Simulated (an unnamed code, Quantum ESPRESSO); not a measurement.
# Mo(110), 5 layers against a metal electrode, part 3 of 6

How does the Fermi level of Mo(110), 5 layers move as charge is added against a counter-electrode?

Quantum ESPRESSO 7.5; plane-wave DFT, LDA, GBRV ultrasoft pseudopotentials; geometry by the unnamed code with PAW datasets.

So far. Step 3 (SCF with pw.x: charge -0.021 e): Inside the slab this potential holds the local part of the pseudopotentials, which can be repulsive at the nuclei; only its value in the vacuum has a meaning of its own. Step 3 (SCF with pw.x: charge -0.021 e): Gauss's law asks for a slope of 180.95 q/A = -0.542 eV/Å in the gap; the run gives -0.538.

**4. SCF with pw.x: charge -0.0105 e**

The charge is stepped; where the run before has converged, its density is the start.

q1.in

```
&control
  prefix = 'q1'
  outdir = './out'
  pseudo_dir = './pseudo'
  calculation = 'scf'
  tprnfor = .true.
/
&system
  ibrav = 0
  nat = 5
  ntyp = 1
  ecutwfc = 40
  ecutrho = 200
  occupations = 'smearing'
  smearing = 'mv'
  degauss = 0.02
  assume_isolated = 'esm'
  esm_bc = 'bc3'
  tot_charge = -0.0105
/
&electrons
  conv_thr = 1e-08
  mixing_beta = 0.4
  electron_maxstep = 120
  mixing_mode = 'local-TF'
  startingpot = 'file'
/
ATOMIC_SPECIES
  Mo  95.9500  mo_lda_v1.uspp.F.UPF
CELL_PARAMETERS angstrom
  2.22738636070000 -1.57500000000000 0.00000000000000
  2.22738636070000 1.57500000000000 0.00000000000000
  0.00000000000000 0.00000000000000 23.90954544300000
ATOMIC_POSITIONS crystal
  Mo  0.000000000000 0.000000000000 -0.080577011617
  Mo  0.500000000000 0.500000000000 0.012581863683
  Mo  0.000000000000 0.000000000000 0.105740738883
  Mo  0.500000000000 0.500000000000 0.200045298716
  Mo  0.000000000000 -0.000000000000 0.289698511309
K_POINTS automatic
  10 10 1 0 0 0
```

Run with:

```sh
$ cp -r out/q0.save out/q1.save
$ OMP_NUM_THREADS=1 mpirun -n 4 pw.x -nk 4 -in q1.in > q1.out
```

The log of the run:

```text
[banner, memory and clock lines left out]
Program PWSCF v.7.5 starts
[...]
Message from routine setup:
[...]
number of electrons       =        70.01
     number of Kohn-Sham states=           42
     kinetic-energy cutoff     =      40.0000  Ry
     charge density cutoff     =     200.0000  Ry
[...]
number of k points=    31  Marzari-Vanderbilt smearing, width (Ry)=  0.0200
[...]
Dense  grid:    54173 G-vectors     FFT dimensions: (  24,  24, 216)
[...]
The initial density is read from file :
[...]
negative rho (up, down):  4.119E-03 0.000E+00
     Starting wfcs are   65 randomized atomic wfcs
[...]
negative rho (up, down):  4.368E-03 0.000E+00
[...]
estimated scf accuracy    <       4.59116622 Ry
[...]
negative rho (up, down):  3.932E-03 0.000E+00
[...]
estimated scf accuracy    <       0.04844489 Ry
[...]
negative rho (up, down):  3.365E-03 0.000E+00
[...]
estimated scf accuracy    <       0.06570106 Ry
[...]
negative rho (up, down):  3.128E-03 0.000E+00
[...]
estimated scf accuracy    <       0.01622597 Ry
[...]
negative rho (up, down):  2.842E-03 0.000E+00
[...]
estimated scf accuracy    <       0.03787070 Ry
[...]
negative rho (up, down):  2.706E-03 0.000E+00
[...]
estimated scf accuracy    <       0.00705871 Ry
[...]
negative rho (up, down):  2.830E-03 0.000E+00
[...]
estimated scf accuracy    <       0.00074111 Ry
[...]
negative rho (up, down):  2.776E-03 0.000E+00
[...]
estimated scf accuracy    <       0.00381652 Ry
[...]
negative rho (up, down):  2.821E-03 0.000E+00
[...]
estimated scf accuracy    <       0.00830838 Ry
[...]
negative rho (up, down):  2.903E-03 0.000E+00
[...]
estimated scf accuracy    <       0.00579529 Ry
[...]
negative rho (up, down):  3.374E-03 0.000E+00
[...]
estimated scf accuracy    <       0.00267369 Ry
[...]
negative rho (up, down):  3.607E-03 0.000E+00
[...]
estimated scf accuracy    <       0.00075284 Ry
[...]
negative rho (up, down):  3.850E-03 0.000E+00
[...]
estimated scf accuracy    <       0.00057901 Ry
[...]
negative rho (up, down):  4.004E-03 0.000E+00
[...]
estimated scf accuracy    <       0.00007912 Ry
[...]
negative rho (up, down):  4.055E-03 0.000E+00
[...]
estimated scf accuracy    <       0.00005575 Ry
[...]
negative rho (up, down):  4.111E-03 0.000E+00
[...]
estimated scf accuracy    <       0.00001821 Ry
[...]
negative rho (up, down):  4.200E-03 0.000E+00
[...]
estimated scf accuracy    <       0.00002658 Ry
[...]
negative rho (up, down):  4.190E-03 0.000E+00
[...]
estimated scf accuracy    <       0.00000691 Ry
[...]
negative rho (up, down):  4.194E-03 0.000E+00
[...]
estimated scf accuracy    <       0.00000515 Ry
[...]
negative rho (up, down):  4.175E-03 0.000E+00
[...]
estimated scf accuracy    <       0.00000566 Ry
[...]
negative rho (up, down):  4.164E-03 0.000E+00
[...]
estimated scf accuracy    <       0.00000340 Ry
[...]
negative rho (up, down):  4.168E-03 0.000E+00
[...]
estimated scf accuracy    <       0.00000109 Ry
[...]
negative rho (up, down):  4.202E-03 0.000E+00
[...]
estimated scf accuracy    <       0.00000256 Ry
[...]
negative rho (up, down):  4.199E-03 0.000E+00
[...]
estimated scf accuracy    <       0.00000183 Ry
[...]
negative rho (up, down):  4.196E-03 0.000E+00
[...]
estimated scf accuracy    <       0.00000085 Ry
[...]
negative rho (up, down):  4.202E-03 0.000E+00
[...]
estimated scf accuracy    <       0.00000078 Ry
[...]
negative rho (up, down):  4.186E-03 0.000E+00
[...]
estimated scf accuracy    <       0.00000096 Ry
[...]
negative rho (up, down):  4.180E-03 0.000E+00
[...]
estimated scf accuracy    <       0.00000119 Ry
[...]
negative rho (up, down):  4.183E-03 0.000E+00
[...]
estimated scf accuracy    <       0.00000212 Ry
[...]
negative rho (up, down):  4.178E-03 0.000E+00
[...]
estimated scf accuracy    <       0.00000111 Ry
[...]
negative rho (up, down):  4.193E-03 0.000E+00
[...]
estimated scf accuracy    <       0.00000064 Ry
[...]
negative rho (up, down):  4.192E-03 0.000E+00
[...]
estimated scf accuracy    <       0.00000025 Ry
[...]
negative rho (up, down):  4.203E-03 0.000E+00
[...]
estimated scf accuracy    <       0.00000009 Ry
[...]
negative rho (up, down):  4.201E-03 0.000E+00
[...]
estimated scf accuracy    <       0.00000008 Ry
[...]
negative rho (up, down):  4.196E-03 0.000E+00
[...]
estimated scf accuracy    <       0.00000004 Ry
[...]
negative rho (up, down):  4.200E-03 0.000E+00
[...]
estimated scf accuracy    <       0.00000001 Ry
[...]
negative rho (up, down):  4.199E-03 0.000E+00
[...]
estimated scf accuracy    <       0.00000001 Ry
[...]
negative rho (up, down):  4.200E-03 0.000E+00
[...]
the Fermi energy is    -4.0352 ev
!    total energy              =    -697.27855873 Ry
     estimated scf accuracy    <          3.7E-09 Ry
     smearing contrib. (-TS)   =      -0.00142203 Ry
     internal energy E=F+TS    =    -697.27713669 Ry
[...]
one-electron contribution =  -70740.89989959 Ry
     hartree contribution      =   35348.88669073 Ry
     xc contribution           =     -95.79908137 Ry
     ewald contribution        =   34790.53515354 Ry
     convergence has been achieved in  38 iterations
     negative rho (up, down):  4.200E-03 0.000E+00
[...]
Total force =     0.054746     Total SCF correction =     0.000682
[...]
```

Read from the output:

| Quantity | Value |
| --- | --- |
| Fermi energy | -4.035 eV |
| vacuum line at the lower end of the cell, over the Fermi level | 4.981 eV |
| slope of the potential above | -0.2676 eV/Å |
| vacuum line at the upper end of the cell, over the Fermi level | 4.035 eV |

The electrode's potential over the Fermi level goes from 3.241 to 4.035 eV, the far face's from 4.979 to 4.981 eV.

**5. SCF with pw.x**

q2.in is the input of step 4 with these lines changed:

```diff
@@ -1,3 +1,3 @@
 &control
-  prefix = 'q1'
+  prefix = 'q2'
   outdir = './out'
@@ -18,3 +18,3 @@
   esm_bc = 'bc3'
-  tot_charge = -0.0105
+  tot_charge = 0.0
 /
```

Run with:

```sh
$ cp -r out/q1.save out/q2.save
$ OMP_NUM_THREADS=1 mpirun -n 4 pw.x -nk 4 -in q2.in > q2.out
```

The log of the run:

```text
[banner, memory and clock lines left out]
Program PWSCF v.7.5 starts
[...]
Message from routine setup:
[...]
number of electrons       =        70.00
     number of Kohn-Sham states=           42
     kinetic-energy cutoff     =      40.0000  Ry
     charge density cutoff     =     200.0000  Ry
[...]
number of k points=    31  Marzari-Vanderbilt smearing, width (Ry)=  0.0200
[...]
Dense  grid:    54173 G-vectors     FFT dimensions: (  24,  24, 216)
[...]
The initial density is read from file :
[...]
negative rho (up, down):  4.199E-03 0.000E+00
     Starting wfcs are   65 randomized atomic wfcs
[...]
negative rho (up, down):  4.407E-03 0.000E+00
[...]
estimated scf accuracy    <       4.51170498 Ry
[...]
negative rho (up, down):  3.954E-03 0.000E+00
[...]
estimated scf accuracy    <       0.04694751 Ry
[...]
negative rho (up, down):  3.367E-03 0.000E+00
[...]
estimated scf accuracy    <       0.06160586 Ry
[...]
negative rho (up, down):  3.157E-03 0.000E+00
[...]
estimated scf accuracy    <       0.01795299 Ry
[...]
negative rho (up, down):  2.856E-03 0.000E+00
[...]
estimated scf accuracy    <       0.03775225 Ry
[...]
negative rho (up, down):  2.751E-03 0.000E+00
[...]
estimated scf accuracy    <       0.00517624 Ry
[...]
negative rho (up, down):  2.897E-03 0.000E+00
[...]
estimated scf accuracy    <       0.00156182 Ry
[...]
negative rho (up, down):  2.891E-03 0.000E+00
[...]
estimated scf accuracy    <       0.00078919 Ry
[...]
negative rho (up, down):  2.936E-03 0.000E+00
[...]
estimated scf accuracy    <       0.00732386 Ry
[...]
negative rho (up, down):  2.988E-03 0.000E+00
[...]
estimated scf accuracy    <       0.00476332 Ry
[...]
negative rho (up, down):  3.376E-03 0.000E+00
[...]
estimated scf accuracy    <       0.00286831 Ry
[...]
negative rho (up, down):  3.707E-03 0.000E+00
[...]
estimated scf accuracy    <       0.00036118 Ry
[...]
negative rho (up, down):  3.520E-03 0.000E+00
[...]
estimated scf accuracy    <       0.00151705 Ry
[...]
negative rho (up, down):  3.831E-03 0.000E+00
[...]
estimated scf accuracy    <       0.00047902 Ry
[...]
negative rho (up, down):  4.264E-03 0.000E+00
[...]
estimated scf accuracy    <       0.00049632 Ry
[...]
negative rho (up, down):  4.300E-03 0.000E+00
[...]
estimated scf accuracy    <       0.00004929 Ry
[...]
negative rho (up, down):  4.193E-03 0.000E+00
[...]
estimated scf accuracy    <       0.00001781 Ry
[...]
negative rho (up, down):  4.209E-03 0.000E+00
[...]
estimated scf accuracy    <       0.00002725 Ry
[...]
negative rho (up, down):  4.265E-03 0.000E+00
[...]
estimated scf accuracy    <       0.00000298 Ry
[...]
negative rho (up, down):  4.261E-03 0.000E+00
[...]
estimated scf accuracy    <       0.00000201 Ry
[...]
negative rho (up, down):  4.285E-03 0.000E+00
[...]
estimated scf accuracy    <       0.00000204 Ry
[...]
negative rho (up, down):  4.262E-03 0.000E+00
[...]
estimated scf accuracy    <       0.00000043 Ry
[...]
negative rho (up, down):  4.270E-03 0.000E+00
[...]
estimated scf accuracy    <       0.00000007 Ry
[...]
negative rho (up, down):  4.278E-03 0.000E+00
[...]
estimated scf accuracy    <       0.00000004 Ry
[...]
negative rho (up, down):  4.266E-03 0.000E+00
[...]
estimated scf accuracy    <       0.00000010 Ry
[...]
negative rho (up, down):  4.266E-03 0.000E+00
[...]
estimated scf accuracy    <       0.00000002 Ry
[...]
negative rho (up, down):  4.272E-03 0.000E+00
[...]
the Fermi energy is    -4.8495 ev
!    total energy              =    -697.27405051 Ry
     estimated scf accuracy    <          7.4E-09 Ry
     smearing contrib. (-TS)   =      -0.00141369 Ry
     internal energy E=F+TS    =    -697.27263681 Ry
[...]
one-electron contribution =  -70736.71383240 Ry
     hartree contribution      =   35344.70139982 Ry
     xc contribution           =     -95.79535778 Ry
     ewald contribution        =   34790.53515354 Ry
     convergence has been achieved in  27 iterations
     negative rho (up, down):  4.272E-03 0.000E+00
[...]
Total force =     0.055077     Total SCF correction =     0.000917
[...]
```

Read from the output:

- Fermi energy: -4.849 eV
- vacuum line at the lower end of the cell, over the Fermi level: 4.979 eV
- slope of the potential above: 0.003591 eV/Å
- vacuum line at the upper end of the cell, over the Fermi level: 4.851 eV

The run needed 27 iterations to bring the estimated error under 1e-08 Ry.

The electrode's potential over the Fermi level goes from 4.035 to 4.851 eV, the far face's from 4.981 to 4.979 eV.

**6. Self-consistent run: charge 0.0105 e**

q3.in is the input of step 5 with these lines changed:

```diff
@@ -1,3 +1,3 @@
 &control
-  prefix = 'q2'
+  prefix = 'q3'
   outdir = './out'
@@ -18,3 +18,3 @@
   esm_bc = 'bc3'
-  tot_charge = 0.0
+  tot_charge = 0.0105
 /
```

Run with:

```sh
$ cp -r out/q2.save out/q3.save
$ OMP_NUM_THREADS=1 mpirun -n 4 pw.x -nk 4 -in q3.in > q3.out
```

The log of the run:

```text
[banner, memory and clock lines left out]
Program PWSCF v.7.5 starts
[...]
Message from routine setup:
[...]
number of electrons       =        69.99
     number of Kohn-Sham states=           42
     kinetic-energy cutoff     =      40.0000  Ry
     charge density cutoff     =     200.0000  Ry
[...]
number of k points=    31  Marzari-Vanderbilt smearing, width (Ry)=  0.0200
[...]
Dense  grid:    54173 G-vectors     FFT dimensions: (  24,  24, 216)
[...]
The initial density is read from file :
[...]
negative rho (up, down):  4.272E-03 0.000E+00
     Starting wfcs are   65 randomized atomic wfcs
[...]
negative rho (up, down):  4.433E-03 0.000E+00
[...]
estimated scf accuracy    <       4.47245994 Ry
[...]
negative rho (up, down):  3.984E-03 0.000E+00
[...]
estimated scf accuracy    <       0.04568205 Ry
[...]
negative rho (up, down):  3.406E-03 0.000E+00
[...]
estimated scf accuracy    <       0.06079894 Ry
[...]
negative rho (up, down):  3.209E-03 0.000E+00
[...]
estimated scf accuracy    <       0.01756411 Ry
[...]
negative rho (up, down):  2.910E-03 0.000E+00
[...]
estimated scf accuracy    <       0.03740065 Ry
[...]
negative rho (up, down):  2.804E-03 0.000E+00
[...]
estimated scf accuracy    <       0.00553628 Ry
[...]
negative rho (up, down):  2.967E-03 0.000E+00
[...]
estimated scf accuracy    <       0.00174612 Ry
[...]
negative rho (up, down):  2.980E-03 0.000E+00
[...]
estimated scf accuracy    <       0.00194708 Ry
[...]
negative rho (up, down):  3.008E-03 0.000E+00
[...]
estimated scf accuracy    <       0.00821884 Ry
[...]
negative rho (up, down):  3.057E-03 0.000E+00
[...]
estimated scf accuracy    <       0.00460416 Ry
[...]
negative rho (up, down):  3.447E-03 0.000E+00
[...]
estimated scf accuracy    <       0.00264096 Ry
[...]
negative rho (up, down):  3.833E-03 0.000E+00
[...]
estimated scf accuracy    <       0.00018868 Ry
[...]
negative rho (up, down):  3.660E-03 0.000E+00
[...]
estimated scf accuracy    <       0.00120147 Ry
[...]
negative rho (up, down):  3.698E-03 0.000E+00
[...]
estimated scf accuracy    <       0.00064088 Ry
[...]
negative rho (up, down):  3.898E-03 0.000E+00
[...]
estimated scf accuracy    <       0.00041974 Ry
[...]
negative rho (up, down):  4.031E-03 0.000E+00
[...]
estimated scf accuracy    <       0.00020914 Ry
[...]
negative rho (up, down):  4.300E-03 0.000E+00
[...]
estimated scf accuracy    <       0.00012889 Ry
[...]
negative rho (up, down):  4.237E-03 0.000E+00
[...]
estimated scf accuracy    <       0.00000239 Ry
[...]
negative rho (up, down):  4.300E-03 0.000E+00
[...]
estimated scf accuracy    <       0.00001673 Ry
[...]
negative rho (up, down):  4.332E-03 0.000E+00
[...]
estimated scf accuracy    <       0.00003004 Ry
[...]
negative rho (up, down):  4.334E-03 0.000E+00
[...]
estimated scf accuracy    <       0.00001878 Ry
[...]
negative rho (up, down):  4.362E-03 0.000E+00
[...]
estimated scf accuracy    <       0.00001139 Ry
[...]
negative rho (up, down):  4.370E-03 0.000E+00
[...]
estimated scf accuracy    <       0.00000643 Ry
[...]
negative rho (up, down):  4.370E-03 0.000E+00
[...]
estimated scf accuracy    <       0.00000321 Ry
[...]
negative rho (up, down):  4.368E-03 0.000E+00
[...]
estimated scf accuracy    <       0.00000314 Ry
[...]
negative rho (up, down):  4.367E-03 0.000E+00
[...]
estimated scf accuracy    <       0.00000218 Ry
[...]
negative rho (up, down):  4.360E-03 0.000E+00
[...]
estimated scf accuracy    <       0.00000102 Ry
[...]
negative rho (up, down):  4.362E-03 0.000E+00
[...]
estimated scf accuracy    <       0.00000043 Ry
[...]
negative rho (up, down):  4.345E-03 0.000E+00
[...]
estimated scf accuracy    <       0.00000019 Ry
[...]
negative rho (up, down):  4.345E-03 0.000E+00
[...]
estimated scf accuracy    <       0.00000012 Ry
[...]
negative rho (up, down):  4.339E-03 0.000E+00
[...]
estimated scf accuracy    <       0.00000024 Ry
[...]
negative rho (up, down):  4.334E-03 0.000E+00
[...]
estimated scf accuracy    <       0.00000007 Ry
[...]
negative rho (up, down):  4.336E-03 0.000E+00
[...]
the Fermi energy is    -5.6809 ev
!    total energy              =    -697.26923660 Ry
     estimated scf accuracy    <          4.8E-09 Ry
     smearing contrib. (-TS)   =      -0.00140496 Ry
     internal energy E=F+TS    =    -697.26783164 Ry
[...]
one-electron contribution =  -70732.42925323 Ry
     hartree contribution      =   35340.41775316 Ry
     xc contribution           =     -95.79148511 Ry
     ewald contribution        =   34790.53515354 Ry
     convergence has been achieved in  33 iterations
     negative rho (up, down):  4.336E-03 0.000E+00
[...]
Total force =     0.055378     Total SCF correction =     0.000874
[...]
```

Numbers from this step:

```
Fermi energy                                                   : -5.681 eV
vacuum line at the lower end of the cell, over the Fermi level : 4.976 eV
slope of the potential above                                   : 0.2751 eV/Å
vacuum line at the upper end of the cell, over the Fermi level : 5.683 eV
```

The electrode's potential over the Fermi level goes from 4.851 to 5.683 eV, the far face's from 4.979 to 4.976 eV.

(Continued in part 4 of 6.)

[Logs are printed without paths, hosts, clocks, repeated set-up lines and the standing remarks that a program may print on its own settings, such as how far it seeks lower states.]

[Hosts, paths, dates, database ids (printed as entryN), source tags and the programs' standing remarks are cut or masked in the printed files.]

[Maps of the electrostatic potential energy from the unnamed code leave out the sawtooth potential of an applied field or a dipole correction, so their vacuum need not be flat; planar profiles and work functions include it.]
